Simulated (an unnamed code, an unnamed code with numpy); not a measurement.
# Calculated records

```xyz
8
Lattice="5.793 0.000 0.000 0.000 5.793 0.000 0.000 0.000 5.793" Properties=species:S:1:pos:R:3 pbc="T T T" subject="In3GaP4 (ordered alloy, x = 0.25, cubic ordering, run in its primitive cell, cell built by hand): band edges, effective masses and transport" method="DFT r2SCAN, scalar-relativistic, plane waves, PAW; PAW set soft_1" program="unnamed code and the unnamed code with numpy post-processing" settings_of_one_run="cutoff 500 eV, 4×4×4 k-mesh, fixed occupations, PAW set soft 1" cost="6 runs, 4.9 min in all on 4 threads of Intel Xeon at 2.50GHz (Skylake/Cascade Lake), shared host (the runs of this entry)" notes="The structure was built from a prototype and need not be the compound’s stable phase. The valence top is 3-fold degenerate, so holes have several branches whose masses depend on direction. Spin–orbit coupling, left out here, would split a branch off, which lowers the hole density of states and the p-type Seebeck coefficient. Semilocal functionals usually give gaps that are too small, and light masses that are too light along with them. Spin–orbit coupling is left out, which can shift and split bands of the heavier elements." gap="1.216 eV, direct" valence_band_maximum="Γ" conduction_band_minimum="Γ" electron_masses_m="0.0873, 0.0873, 0.0873" hole_masses_along_100_from_the_top_branch_down_m="0.479, 0.479, 0.0856" hole_masses_along_111_from_the_top_branch_down_m="1.11, 1.11, 0.0711" seebeck_coefficient_at_300_k_p_type_1e19_cm_minus3_x_y_z="359, 359, 359 µV/K"
Ga    0.000    0.000    0.000
In    0.000    2.896    2.896
In    2.896    0.000    2.896
In    2.896    2.896    0.000
P     1.384    1.384    1.384
P     1.384    4.409    4.409
P     4.409    1.384    4.409
P     4.409    4.409    1.384
```

[Launcher and loader lines and one remark on files are left out of these logs.]

[Logs are printed without paths, hosts, clocks, repeated set-up lines and the standing remarks that a program may print on its own settings, such as how far it seeks lower states.]

[Hosts, paths, dates, database ids (printed as entryN), source tags and the programs' standing remarks are cut or masked in the printed files.]
